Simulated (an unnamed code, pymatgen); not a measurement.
## KZn: calculated diffraction lines

Space group Pm-3m (no. 221), a = 4.1983 Å.

```
site  atom    x    y    z
  1a    Zn    0    0    0
  1b     K  1/2  1/2  1/2
```

The structure is made up (other elements in a known structure type) and was relaxed with DFT (PBE) in that symmetry; it need not be stable.

Q: Which lines appear with Mo Kα (mean) X-rays, λ = 0.71073 Å between 2° and 60°, and how strong are they (the 25 strongest lines; no thermal factor)?

| 2θ (°) | d (Å) | I | hkl |
| --- | --- | --- | --- |
| 9.711 | 4.1983 | 7.7 | 100 |
| 13.750 | 2.9687 | 100.0 | 110 |
| 16.861 | 2.4239 | 3.1 | 111 |
| 19.493 | 2.0992 | 19.1 | 200 |
| 21.820 | 1.8776 | 4.9 | 210 |
| 23.932 | 1.7140 | 41.1 | 211 |
| 27.703 | 1.4843 | 12.8 | 220 |
| 29.421 | 1.3994 | 2.5 | 221, 300 |
| 31.051 | 1.3276 | 17.5 | 310 |
| 32.608 | 1.2659 | 1.4 | 311 |
| 34.101 | 1.2120 | 4.2 | 222 |
| 35.539 | 1.1644 | 1.1 | 320 |
| 36.928 | 1.1221 | 18.8 | 321 |
| 39.580 | 1.0496 | 1.8 | 400 |
| 40.852 | 1.0182 | 1.2 | 410, 322 |
| 42.092 | 0.9896 | 8.6 | 411, 330 |
| 43.302 | 0.9632 | 0.5 | 331 |
| 44.486 | 0.9388 | 4.7 | 420 |
| 45.646 | 0.9162 | 0.7 | 421 |
| 46.783 | 0.8951 | 3.8 | 332 |
| 48.997 | 0.8570 | 3.2 | 422 |
| 51.138 | 0.8234 | 8.2 | 431, 510 |
| 55.241 | 0.7665 | 4.1 | 521 |
| 57.217 | 0.7422 | 0.9 | 440 |
| 59.149 | 0.7200 | 3.1 | 530, 433 |

The strongest lines are 110 at 13.75°, 211 at 23.93° and 200 at 19.49°. Calculated with pymatgen: kinematic powder X-ray diffraction, neutral independent atoms without anomalous dispersion, Lorentz-polarisation factor of an unpolarised beam without monochromator.

Intensity goes as |F|² × multiplicity × Lorentz-polarisation factor, with F = Σ f exp(−B s²) × Σ exp 2πi(hx + ky + lz) over the elements, s = sin θ/λ (f in electrons):

| hkl | s (Å⁻¹) | Zn: f·T × phase sum | K: f·T × phase sum | abs F | m | LP | I |
| --- | --- | --- | --- | --- | --- | --- | --- |
| 110 | 0.168 | 25.46 × (1.00) | 14.68 × (1.00) | 40.1 | 12 | 136.6 | 100.0 |
| 111 | 0.206 | 24.07 × (1.00) | 13.49 × (-1.00) | 10.6 | 8 | 90.1 | 3.1 |
| 310 | 0.377 | 18.16 × (1.00) | 9.52 × (1.00) | 27.7 | 24 | 25.1 | 17.5 |

For 110, |F| is 100 % of what all atoms in phase would give; for 111 it is 28 %.

What the underlying runs cost (KZn), all on 4 threads of Arm Neoverse V1, shared host:

| program | run | level | atoms | k-mesh | cutoff | wall time |
| --- | --- | --- | --- | --- | --- | --- |
| pymatgen | X-ray powder pattern | – | – | – | – | 1.4 s |
| unnamed code | cell relaxation | PBE | 2 | 7×7×7 | 420 eV | 2.1 s |

[Logs are printed without paths, hosts, clocks, repeated set-up lines and the standing remarks that a program may print on its own settings, such as how far it seeks lower states.]

[A formula made up here can match a known compound.]
